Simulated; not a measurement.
# 1T-SbTeI monolayer in a perpendicular field, part 2 of 3

Aim: how the 1T-SbTeI monolayer screens a field along its normal, and what the field does to its bands. A positive field points along +c.

Plane-wave DFT, PBE-D3(BJ), built-in PAW (the session's first sound run).

So far. Step 2 (Relaxing the slab): The lattice constant a goes from 4.277 to 4.240 Å.

**3. Atoms held, field 0**

A sawtooth potential applies the field, turning back in the middle of the vacuum. With the dipole correction the typed value is the field outside the slab. The induced dipole is small, so the SCF threshold is tight.

The cell differs from the one that the last finished run ended in (c 30.055 → 21.746 Å).

input.yaml

```yaml
crystal:
  lattice:
    - [4.2401340621, 0.0, 0.0]
    - [-2.1200670311, 3.6720638132, 0.0]
    - [0.0, 0.0, 21.7457858995]
  atoms:
    - { symbol: I, position: [0.6666666667, 0.3333333333, 0.4138732921] }
    - { symbol: Sb, position: [0.0, 0.0, 0.5079075997] }
    - { symbol: Te, position: [0.3333333333, 0.6666666667, 0.5861267079] }
kpoints:
  mp_grid: { grid: [12, 12, 1] }
  band_path:
    path: [[0, 0, 0], [0.5, 0, 0], [0.33333333, 0.33333333, 0], [0, 0, 0]]
    npoints: 16
hamiltonian:
  xc: pbe
  dispersion: d3bj
scf:
  occupations: { method: fermi_dirac, width: 0.02585 }
  convergence: { dr2_threshold: 1.0e-10 }
efield:
  axis: 3
  dipole_correction: true
  ramp_position: 0.97
  ramp_width: 0.06
  amplitude: 0
output:
  dos: { projected: true, e_range: [-6, 5] }
  bader: true
  write_potential: true
  write_density: true
  volumetric_format: npy
  elf: true
```

The run is started by

```bash
> dft run input.yaml --threads 4 --pin off --max-ram 6144MiB --backend cpu --events-out ev --progress --plain --runs-dir out
```

Numbers of over 12 decimals in the logs are rounded to 6 here.

Output:

```text
[...]
Crystal: 3 atoms, lattice volume = 338.583 Å³
Basis set: ecut = 420 eV, 6583 PW (Γ)
Bands: 29, of which v1, the nominal top of the filled ones, is band 24 counted from 1 (23 counted from 0)
Symmetry: 6 space group operations
[...]
k-points: 19 of 144 (time reversal used)
[...]
SCF iter   1: F=—  HF=-20978.940482 eV  |F-HF|=—  |Δ(HF+E_count)|=         —  Δρ=1.28e-3  dr2=7.90e-2  ethr=1.77e-3  p=0.069 e·Å  D=3.66e-2 V/Å  ΔV_dip=-0.80 eV  dr2_dipole=2.38e-2  V_vac-E_F(+/−)=4.16/4.96 eV  ⟨swp⟩=11.5  Hψ=3226  notcnv=0
efield: sawtooth ramp at fractional position 0.9700 (set: `efield.ramp_position`, or a place that a band, a saddle search or an elastic batch's reference lends), width 0.0600; the density the first Hamiltonian is built on has a dipole p = 0.069 e·Å; the dipole correction subtracts the counter field D = 3.66e-2 V/Å, which shifts the + side's vacuum level by -0.80 eV against the − side's; the planar-averaged density in the ramp window peaks in size at 7.4e-6 e/Å³
[...]
SCF iter   2: F=—  HF=-20978.979570 eV  |F-HF|=—  |Δ(HF+E_count)|=   3.91e-2  Δρ=3.28e-3  dr2=4.77e-1  ethr=1.65e-4  p=-0.009 e·Å  D=-4.91e-3 V/Å  ΔV_dip=0.11 eV  dr2_dipole=1.39e-1  V_vac-E_F(+/−)=4.69/4.58 eV  ⟨swp⟩=4.7  Hψ=1214  notcnv=0  defer=18
[...]
SCF iter  10: F=-20978.934662 eV  HF=-20978.934662 eV  |F-HF|=3.64e-12  |Δ(HF+E_count)|=  1.42e-10  Δρ=1.15e-7  dr2=6.00e-11  ethr=1.00e-12  p=0.039 e·Å  D=2.10e-2 V/Å  ΔV_dip=-0.46 eV  dr2_dipole=1.27e-12  V_vac-E_F(+/−)=4.43/4.88 eV  ⟨swp⟩=11.4  Hψ=2671  notcnv=0
SCF 1 converged in 10 iterations: F = -20978.934662 eV  dr2 = 6.00e-11
[...]
NSCF: frozen V_eff on 49 k-points
efield: sawtooth ramp at fractional position 0.9700 (kept from the solve that this one continues, or follows in the run), width 0.0600; the density the first Hamiltonian is built on has a dipole p = 0.039 e·Å; the dipole correction subtracts the counter field D = 2.10e-2 V/Å, which shifts the + side's vacuum level by -0.46 eV against the − side's; the planar-averaged density in the ramp window peaks in size at 7.1e-6 e/Å³
WARN: The output density's exchange-correlation potential varies sharply where the density is thin. Do not read a vacuum level from v_tot or v_xc, or from such a field of the output density. On a cell that repeats whose density bears no net charge and no dipole along the vacuum's axis use v_es (v_loc + v_h of the components); under efield.dipole_correction with no amplitude use v_es + v_field, which holds any externa [...]
SCF converged after 10 iterations
Free energy (F): -20978.934662 eV
[...]
Internal energy: -20978.934662 eV  (E = F + TS)
E sigma→0 (E₀):  -20978.934662 eV
Fermi energy:    -0.663965 eV
Dipole field:    D = 0.020956 V/Å  (p = 0.039212 e·Å, saw-weighted, corrected)
Work function:   Φ+ = 4.4263 eV   Φ− = 4.8820 eV
Levels:          The Fermi level and band energies are counted from a zero that moves with the ramp; work functions are not
[...]
--- Band table (eV; the first three rows and the last of 19) ---
  k-point 0: bands = [... 20 lower, -2.7091, -2.1053, -2.1053, -1.8389, -0.0549, 0.5034, 0.5034, 3.2341, ... 1 higher]
  k-point 1: bands = [... 20 lower, -2.8703, -2.4594, -2.0898, -1.4851, 0.1842, 0.5823, 0.6171, 3.3313, ... 1 higher]
  k-point 2: bands = [... 20 lower, -3.2017, -2.9109, -2.1251, -1.3792, 0.2747, 0.8827, 1.1825, 3.5247, ... 1 higher]
  k-point 18: bands = [... 20 lower, -4.9006, -3.0507, -2.9116, -1.9992, 1.0712, 1.5821, 1.9299, 5.2236, ... 1 higher]
--- Bader charges: 3 sites ---
  site symbol  charge [e]  shift [e]
     0      I     -0.3635     0.0000
     1     Sb      0.7333     0.0000
     2     Te     -0.3698     0.0000
  estimated error of the sums over rays = 3.1e-4 e
```

Run time: 17 s. Hardware: 4 threads of Arm Neoverse V1, shared host; peak memory 0.75 GiB.

The column dr2 measures how far the density is from self-consistency, as an energy; F and HF (Harris–Foulkes) agree once it is small.

This step gave:

```
gap on the k-mesh                  : 1.268 eV
dipole along the normal            : 0.03921 e·Å
gap along the path                 : 1.268 eV
smallest direct gap along the path : 1.578 eV
step between the vacuum levels     : -0.4557 eV
ionisation energy, upper face      : 5.085 eV
electron affinity, upper face      : 3.817 eV
ionisation energy, lower face      : 5.541 eV
gap, the smaller of path and mesh  : 1.268 eV
```

Running mean over a fixed 2.8 Å (it still follows the layers) of the planar mean; the ramp of the sawtooth is left out. Electron's electrostatic potential energy less the Fermi level against z:

z (Å), electron's electrostatic potential energy less the Fermi level (eV) and a bar from the least value:
```
        3       4.88 ##############################
        4       4.88 ##############################
        5       4.88 ##############################
        6       4.83 ##############################
        7       3.98 ###########################
        8       1.79 ###################
        9      -0.47 ###########
       10      -2.65 ###
       11      -3.63 
       12      -2.98 ##
       13      -0.43 ###########
       14       2.21 #####################
       15       3.89 ###########################
       16       4.39 ############################
       17       4.42 ############################
       18       4.43 ############################
```

The density of states has structure finer than the step of the table below, so its rows give means over 0.25 eV, whole bins alone (the curve runs from -6 to 2.6 eV). Peaks (eV: height): -4.760: 10.3, -2.360: 8.55, -2.280: 8.48, -2.200: 6.43, -1.290: 6.04, 1.990: 6.37, 2.220: 11.6.

Density of states against energy, zero at the Fermi level of the run, which the smearing sets inside the gap; means over each step:

| energy (eV) | density of states (states/eV a cell) |
| --- | --- |
| -5.25 | 0 |
| -5.00 | 1.55 |
| -4.75 | 3.22 |
| -4.50 | 1.52 |
| -4.25 | 2.10 |
| -4.00 | 2.41 |
| -3.75 | 3.64 |
| -3.50 | 3.16 |
| -3.25 | 2.39 |
| -3.00 | 1.93 |
| -2.75 | 1.41 |
| -2.50 | 3.76 |
| -2.25 | 5.50 |
| -2.00 | 3.61 |
| -1.75 | 3.52 |
| -1.50 | 2.49 |
| -1.25 | 2.73 |
| -1.00 | 1.64 |
| -0.75 | 1.61 |
| -0.50 | 0 |
| -0.25 | 0 |
| 0.00 | 0 |
| 0.25 | 0 |
| 0.50 | 0.00157 |
| 0.75 | 0.229 |
| 1.00 | 1.04 |
| 1.25 | 3.29 |
| 1.50 | 4.13 |
| 1.75 | 2.44 |
| 2.00 | 4.71 |
| 2.25 | 6.69 |

Projected DOS per atom over height of the atomic layer and energy from the Fermi level. Layers: I Sb Te from below.

Ten even steps from '0' (0.00 states/eV) to '9' (2.82 states/eV), each cell a mean:
```
142
296
163
162
010
000
000
000
101
313
414
705
917
312
221
432
432
222
232
111
000
000
```
Columns: height of the atomic layer (Å) from 9 to 12.7 (not evenly spaced); rows upwards: energy from the Fermi level (eV) from -5.96 to 2.59.

Electronic bands along the path, in eV, zero at the Fermi level of the run, which the smearing sets inside the gap:

| point | band 21 | band 22 | band 23 | band 24 | band 25 | band 26 | band 27 | band 28 |
| --- | --- | --- | --- | --- | --- | --- | --- | --- |
| Γ | -2.05 | -1.44 | -1.44 | -1.18 | 0.61 | 1.17 | 1.17 | 3.90 |
| halfway | -2.88 | -2.32 | -1.56 | -1.07 | 1.15 | 1.81 | 2.21 | 4.17 |
| M | -3.39 | -2.41 | -1.80 | -1.77 | 1.23 | 2.09 | 2.12 | 3.64 |
| halfway | -3.74 | -2.33 | -2.24 | -1.34 | 1.70 | 2.10 | 2.24 | 4.27 |
| K | -4.24 | -2.39 | -2.25 | -1.34 | 1.74 | 2.25 | 2.59 | 5.89 |
| halfway | -2.95 | -2.27 | -1.98 | -0.84 | 1.34 | 1.94 | 2.22 | 4.40 |
| Γ | -2.05 | -1.44 | -1.44 | -1.18 | 0.61 | 1.17 | 1.17 | 3.90 |

ELF in the ca plane at fractional y = 0.000, with atoms of Sb within 0.2 Å of it. It is the smooth field of the valence electrons, not physical close to the nuclei.

Values, 6 rows by 16 columns, each cell a mean:
```
0.00 0.00 0.00 0.01 0.05 0.12 0.36 0.14 0.30 0.11 0.03 0.00 0.00 0.00 0.00 0.00
0.00 0.00 0.01 0.10 0.42 0.46 0.32 0.37 0.46 0.46 0.23 0.03 0.00 0.00 0.00 0.00
0.00 0.00 0.02 0.27 0.70 0.73 0.32 0.20 0.56 0.67 0.50 0.09 0.00 0.00 0.00 0.00
0.00 0.00 0.02 0.23 0.67 0.70 0.31 0.25 0.55 0.65 0.45 0.08 0.00 0.00 0.00 0.00
0.00 0.00 0.00 0.06 0.29 0.32 0.35 0.36 0.41 0.34 0.14 0.02 0.00 0.00 0.00 0.00
0.00 0.00 0.00 0.00 0.02 0.11 0.34 0.07 0.28 0.08 0.02 0.00 0.00 0.00 0.00 0.00
```
Columns run along c (16.0 Å, from fractional 0.18 to 0.91 of the cell), rows up along a (4.2 Å). Atoms in or near the plane, at fractional coordinates: Sb at (0.51, 0.00).

Electrostatic potential energy in the ca plane at fractional y = 0.000, with atoms of Sb within 0.2 Å of it. With pseudopotentials it is smooth inside the atoms' cores, unlike the true potential.

Ten even steps from '0' (-27 eV) to '9' (4 eV), each cell a mean:
```
99999999999999999999973000016899999999999999
99999999999999999999986200047899999999999999
99999999999999999999988644578899999999999999
99999999999999999988888888888888999999999999
99999999999999999887889999988778999999999999
99999999999999999887789999987778899999999999
99999999999999999988889988888788999999999999
99999999999999999999998776788889999999999999
99999999999999999999987411268899999999999999
99999999999999999999984000026899999999999999
99999999999999999999973000006899999999999999
```
Columns run along c (16.0 Å, from fractional 0.09 to 0.83 of the cell; values clipped at the 3rd and 97th percentile), rows up along a (4.2 Å). Atoms in or near the plane, at fractional coordinates: Sb at (0.51, 0.00).

Valence density in the ca plane at fractional y = 0.000, with atoms of Sb within 0.2 Å of it. It is the smooth field of the valence electrons, not physical close to the nuclei.

Ten steps, logarithmic in the rise over the least value, from '0' (0 e/Å³) to '9' (19 e/Å³), each cell a mean:
```
00000000000000001258973100000000000000000000
00000000000000001235542110000000000000000000
00000000000000011112221111000000000000000000
00000000000001111111111111100000000000000000
00000000000011221100011111100000000000000000
00000000000011221100001121110000000000000000
00000000000011111100011111100000000000000000
00000000000001111111111111000000000000000000
00000000000000001123332110000000000000000000
00000000000000001246753110000000000000000000
00000000000000001269984200000000000000000000
```
Columns run along c (16.0 Å, from fractional 0.18 to 0.91 of the cell), rows up along a (4.2 Å). Atoms in or near the plane, at fractional coordinates: Sb at (0.51, 0.00).

The gap is 1.27 eV, with the valence edge 5.09 eV and the conduction edge 3.82 eV under the upper vacuum level. Spin-orbit coupling, left out in this run, matters for the bands of elements this heavy.

**4. Atoms held, field 0.1 V/Å**

Changes to input.yaml since step 3:

```diff
@@ -25,6 +25,4 @@
   ramp_width: 0.06
-  amplitude: 0
+  amplitude: 0.1
 output:
-  dos: { projected: true, e_range: [-6, 5] }
-  bader: true
   write_potential: true
@@ -32,2 +30 @@
   volumetric_format: npy
-  elf: true
```

Output:

```text
[...]
Crystal: 3 atoms, lattice volume = 338.583 Å³
Basis set: ecut = 420 eV, 6583 PW (Γ)
Bands: 29, of which v1, the nominal top of the filled ones, is band 24 counted from 1 (23 counted from 0)
Symmetry: 6 space group operations
[...]
k-points: 19 of 144 (time reversal used)
[...]
k-point 0: bands = [... 20 lower, -2.7066, -2.1019, -2.1019, -1.8257, -0.0521, 0.5098, 0.5098, 3.3586, ... 1 higher]
  k-point 1: bands = [... 20 lower, -2.8673, -2.4563, -2.0870, -1.4767, 0.1903, 0.5871, 0.6236, 3.4783, ... 1 higher]
  k-point 2: bands = [... 20 lower, -3.1980, -2.9063, -2.1231, -1.3733, 0.2815, 0.8895, 1.1893, 3.6584, ... 1 higher]
  k-point 18: bands = [... 20 lower, -4.8965, -3.0532, -2.9050, -1.9963, 1.0788, 1.5917, 1.9389, 5.2539, ... 1 higher]
[key lines of the parts left out:]
SCF converged after 12 iterations
Free energy (F): -20978.941215 eV
Fermi energy:    -0.659425 eV
Dipole field:    D = 0.049085 V/Å  (p = 0.091845 e·Å, saw-weighted, corrected)
```

Elapsed: 13 s, on 4 threads; peak memory 0.69 GiB; 51 s of CPU time.

The dipole is 0.0918 e·Å, 0.0526 e·Å from its value without field, and the gap 1.264 eV.

**5. Single point, field -0.1 V/Å**

Changes to input.yaml since step 4:

```diff
@@ -25,3 +25,3 @@
   ramp_width: 0.06
-  amplitude: 0.1
+  amplitude: -0.1
 output:
```

Output:

```text
[...]
Crystal: 3 atoms, lattice volume = 338.583 Å³
Basis set: ecut = 420 eV, 6583 PW (Γ)
Bands: 29, of which v1, the nominal top of the filled ones, is band 24 counted from 1 (23 counted from 0)
Symmetry: 6 space group operations
[...]
k-points: 19 of 144 (time reversal used)
[...]
k-point 0: bands = [... 20 lower, -2.7127, -2.1097, -2.1097, -1.8533, -0.0589, 0.4960, 0.4960, 3.0057, ... 1 higher]
  k-point 1: bands = [... 20 lower, -2.8744, -2.4635, -2.0935, -1.4946, 0.1770, 0.5764, 0.6095, 3.0945, ... 1 higher]
  k-point 2: bands = [... 20 lower, -3.2065, -2.9164, -2.1282, -1.3862, 0.2664, 0.8750, 1.1744, 3.3081, ... 1 higher]
  k-point 18: bands = [... 20 lower, -4.9058, -3.0493, -2.9192, -2.0032, 1.0625, 1.5714, 1.9197, 5.1863, ... 1 higher]
[key lines of the parts left out:]
SCF converged after 13 iterations
Free energy (F): -20978.933374 eV
Fermi energy:    -0.669620 eV
Dipole field:    D = -0.007197 V/Å  (p = -0.013466 e·Å, saw-weighted, corrected)
```

Wall time 13 s (4 threads); peak memory 0.69 GiB; 52 s of CPU time.

The dipole is -0.0135 e·Å, -0.0527 e·Å from its value without field, and the gap 1.271 eV.

**6. Atoms held, field 0.5 V/Å**

Changes to input.yaml since step 5:

```diff
@@ -25,3 +25,3 @@
   ramp_width: 0.06
-  amplitude: -0.1
+  amplitude: 0.5
 output:
```

Output:

```text
[...]
Crystal: 3 atoms, lattice volume = 338.583 Å³
Basis set: ecut = 420 eV, 6583 PW (Γ)
Bands: 29, of which v1, the nominal top of the filled ones, is band 24 counted from 1 (23 counted from 0)
Symmetry: 6 space group operations
[...]
k-points: 19 of 144 (time reversal used)
[...]
k-point 0: bands = [... 20 lower, -2.7087, -2.0982, -2.0982, -1.7835, -0.0527, 0.5251, 0.5251, 2.2351, ... 1 higher]
  k-point 1: bands = [... 20 lower, -2.8668, -2.4535, -2.0861, -1.4540, 0.2023, 0.5943, 0.6393, 2.3158, ... 1 higher]
  k-point 2: bands = [... 20 lower, -3.1945, -2.8976, -2.1255, -1.3600, 0.2948, 0.9060, 1.2037, 2.5438, ... 1 higher]
  k-point 18: bands = [... 20 lower, -4.8916, -3.0738, -2.8887, -1.9952, 1.0974, 1.6175, 1.9636, 5.2848, ... 1 higher]
[key lines of the parts left out:]
SCF converged after 12 iterations
Free energy (F): -20979.020042 eV
Fermi energy:    -0.652567 eV
Dipole field:    D = 0.161567 V/Å  (p = 0.302313 e·Å, saw-weighted, corrected)
```

Wall time 14 s (4 threads); peak memory 0.69 GiB.

The dipole is 0.302 e·Å, 0.263 e·Å from its value without field, and the gap 1.249 eV.

**7. Single point, field -0.3 V/Å**

Changes to input.yaml since step 6:

```diff
@@ -25,4 +25,6 @@
   ramp_width: 0.06
-  amplitude: 0.5
+  amplitude: -0.3
 output:
+  dos: { projected: true, e_range: [-6, 5] }
+  bader: true
   write_potential: true
@@ -30 +32,2 @@
   volumetric_format: npy
+  elf: true
```

Output:

```text
[...]
Crystal: 3 atoms, lattice volume = 338.583 Å³
Basis set: ecut = 420 eV, 6583 PW (Γ)
Bands: 29, of which v1, the nominal top of the filled ones, is band 24 counted from 1 (23 counted from 0)
Symmetry: 6 space group operations
[...]
k-points: 19 of 144 (time reversal used)
[...]
k-point 2: bands = [... 20 lower, -3.2197, -2.9304, -2.1375, -1.4033, 0.2452, 0.8563, 1.1543, 2.7098, ... 1 higher]
  k-point 18: bands = [... 20 lower, -4.9199, -3.0498, -2.9376, -2.0144, 1.0414, 1.5460, 1.8956, 5.0863, ... 1 higher]
--- Bader charges: 3 sites ---
  site symbol  charge [e]  shift [e]
     0      I     -0.3430     0.0000
     1     Sb      0.7387     0.0000
     2     Te     -0.3958     0.0000
  estimated error of the sums over rays = 3.0e-4 e
[key lines of the parts left out:]
SCF converged after 12 iterations
Free energy (F): -20978.946618 eV
Fermi energy:    -0.684377 eV
Dipole field:    D = -0.063617 V/Å  (p = -0.119036 e·Å, saw-weighted, corrected)
```

The job ended after 18 s (4 threads; peak memory 0.73 GiB; 71 s of CPU time).

The dipole is -0.119 e·Å, -0.158 e·Å from its value without field, and the gap 1.277 eV.

**8. Response, atoms held**

This step: plane-wave DFT, PBE-D3(BJ), built-in PAW; response to a field along the normal, atoms held.

The dipoles give the slope, and the difference of two potentials shows where the field is screened.

Numbers from this step:

```
equivalent conductor thickness p/(ε₀AE) : 6.120 Å
distance between the outer atoms        : 3.746 Å
```

The dipole of the cell by applied field:

| applied field (V/Å) | dipole of the cell (e·Å) |
| --- | --- |
| -0.300 | -0.119 |
| -0.100 | -0.0135 |
| 0.000 | 0.0392 |
| 0.100 | 0.0918 |
| 0.500 | 0.302 |

Local field over the applied field, running mean. From the potentials at -0.1 and 0.1 V/Å; running mean over 2.5 Å. Local field over applied field against z:

| z (Å) | local field over applied field |
| --- | --- |
| 4.5 | 0.999 |
| 5.0 | 0.995 |
| 5.5 | 0.986 |
| 6.0 | 0.961 |
| 6.5 | 0.900 |
| 7.0 | 0.784 |
| 7.5 | 0.624 |
| 8.0 | 0.448 |
| 8.5 | 0.280 |
| 9.0 | 0.146 |
| 9.5 | 0.0726 |
| 10.0 | 0.0430 |
| 10.5 | 0.0273 |
| 11.0 | 0.0176 |
| 11.5 | 0.0167 |
| 12.0 | 0.0270 |
| 12.5 | 0.0693 |
| 13.0 | 0.173 |
| 13.5 | 0.327 |
| 14.0 | 0.502 |
| 14.5 | 0.674 |
| 15.0 | 0.821 |
| 15.5 | 0.919 |
| 16.0 | 0.967 |
| 16.5 | 0.987 |
| 17.0 | 0.995 |
| 17.5 | 0.998 |

Electrons, planar mean, per unit field. Induced electron density against z:

| z (Å) | induced electron density (e/Å³ per V/Å) |
| --- | --- |
| 4.06 | 2.0e-6 |
| 4.49 | 5.7e-6 |
| 4.78 | 1.1e-5 |
| 5.22 | 3.2e-5 |
| 5.51 | 6.2e-5 |
| 5.94 | 1.6e-4 |
| 6.23 | 3.0e-4 |
| 6.67 | 7.0e-4 |
| 6.96 | 0.00120 |
| 7.39 | 0.00237 |
| 7.68 | 0.00319 |
| 8.12 | 0.00312 |
| 8.41 | 0.00192 |
| 8.84 | 0.00122 |
| 9.28 | 1.4e-4 |
| 9.57 | 2.7e-4 |
| 10.00 | -2.1e-4 |
| 10.29 | -2.6e-4 |
| 10.73 | 7.5e-6 |
| 11.02 | 4.7e-4 |
| 11.45 | 5.8e-4 |
| 11.74 | 5.3e-5 |
| 12.18 | -4.7e-4 |
| 12.47 | -4.1e-4 |
| 12.90 | -0.00108 |
| 13.34 | -0.00172 |
| 13.63 | -0.00280 |
| 14.06 | -0.00319 |
| 14.35 | -0.00255 |
| 14.79 | -0.00142 |
| 15.08 | -8.8e-4 |
| 15.51 | -4.0e-4 |
| 15.80 | -2.3e-4 |
| 16.24 | -9.8e-5 |
| 16.53 | -5.4e-5 |
| 16.96 | -2.2e-5 |
| 17.25 | -1.2e-5 |
| 17.69 | -4.4e-6 |

The smaller of the gaps on the path and on the k-mesh, counted as 0 under 0.03 eV. Table of gap by applied field:

| applied field (V/Å) | gap (eV) |
| --- | --- |
| -0.300 | 1.28 |
| -0.100 | 1.27 |
| 0.000 | 1.27 |
| 0.100 | 1.26 |
| 0.500 | 1.25 |

By hand: between -0.1 and 0.1 V/Å the dipole changes by 0.1053 e·Å, a slope of 0.5266 e·Å²/V. A perfect conductor of thickness t has p = ε₀AEt, so t = 180.95 × 0.5266 / 15.570 = 6.12 Å (e/ε₀ = 180.95 V·Å, A in Å²).

The induced dipole is that of a conductor 6.12 Å thick.

[end of part 2 of 3]

[Logs are printed without paths, hosts, clocks, repeated set-up lines and the standing remarks that a program may print on its own settings, such as how far it seeks lower states.]

[Hosts, paths, dates, database ids (printed as entryN), source tags and the programs' standing remarks are cut or masked in the printed files.]

[Maps of the electrostatic potential energy from the program leave out the sawtooth potential of an applied field or a dipole correction, so their vacuum need not be flat; planar profiles and work functions include it.]

[The density of states shown here was stored with 400 of the rows of the run's finer table, so its peaks can read low, often by over a quarter, or be missed, and its means over a window can be off by a tenth or more.]
